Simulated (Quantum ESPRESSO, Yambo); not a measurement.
Related calculations, starting from AlN (honeycomb monolayer).

The cell holds 2 atoms: 1 Al and 1 N. Cell: a = 3.127 Å, b = 3.127 Å, c = 14.000 Å, α = 90.0°, β = 90.0°, γ = 120.0°. Vacuum lies along c.

```xyz
2
Lattice="3.1274 0.0000 0.0000 -1.5637 2.7084 0.0000 0.0000 0.0000 14.0000" Properties=species:S:1:pos:R:3
Al    0.0000    1.8056    7.0000
N     1.5637    0.9028    7.0000
```

The structure was relaxed with PBE. The runs that relaxed it are not among those shown.

Bethe-Salpeter runs on one mesh (9×9×1) under biaxial strain per length, each on levels shifted by its own G0W0 run. Program: Yambo 5.3.0.

```csv
run,strain (%),binding (eV),lowest exciton (eV)
-2 %,-2,1.770,4.003
+0 %,0,1.713,3.927
+1 %,1,1.685,3.871
+4 %,4,1.594,3.648
```

Question: Fit the last column against the strain by a parabola and predict the withheld run, -1 % (strain = -1). How good is the prediction?

A parabola y = a + b x + c x² by least squares on 4 rows; the slopes between neighbouring rows, -0.0381, -0.0563 and -0.0743 eV per %, show how far the series bends.

lowest exciton: 3.926 −0.0491 x −0.0051 x² eV, with an r.m.s. residual of 0.001 eV. It predicts 3.970 eV; the run gave 3.970 eV, a miss of +0.000 eV, 0 % of the range of the series. The prediction is good.

At zero strain the line moves by −49 meV per % and the binding by −29, so the direct gap moves by their sum, −78. One mesh does not settle the size of the binding.

Limits: not at the basis limit.

Wall times in the study that this comes from, which may hold more runs than are used here (PBE, AlN, 2 atoms, cutoff 72 Ry), on shared hosts:

| program | run | k-mesh | bands | empty bands | hardware | runs | wall time |
| --- | --- | --- | --- | --- | --- | --- | --- |
| Quantum ESPRESSO's pw.x | SCF | 12×12×1 | – | – | 8 MPI ranks of Intel Xeon 6975P-C (Granite Rapids) | 5 | 5.9 s to 4.8 min each |
| Quantum ESPRESSO's pw.x | states at fixed density | 9×9×1 | 59 | – | 8 MPI ranks of Intel Xeon 6975P-C (Granite Rapids) | 5 | 4.3 s to 2.3 min each |

Each time is that of one step. Some steps read the files of earlier runs, which need not all be listed here.

[Paths, hosts, dates, memory and timing lines, banners, echoed tables and standing remarks are left out of the program output.]

[Logs are printed without paths, hosts, clocks, repeated set-up lines and the standing remarks that a program may print on its own settings, such as how far it seeks lower states.]

[Runs of the session that timed out or met a known fault of the program may be left out.]

[Hosts, paths, dates, database ids (printed as entryN), source tags and the programs' standing remarks are cut or masked in the printed files.]

[This study's Quantum ESPRESSO runs used version 7.5.]
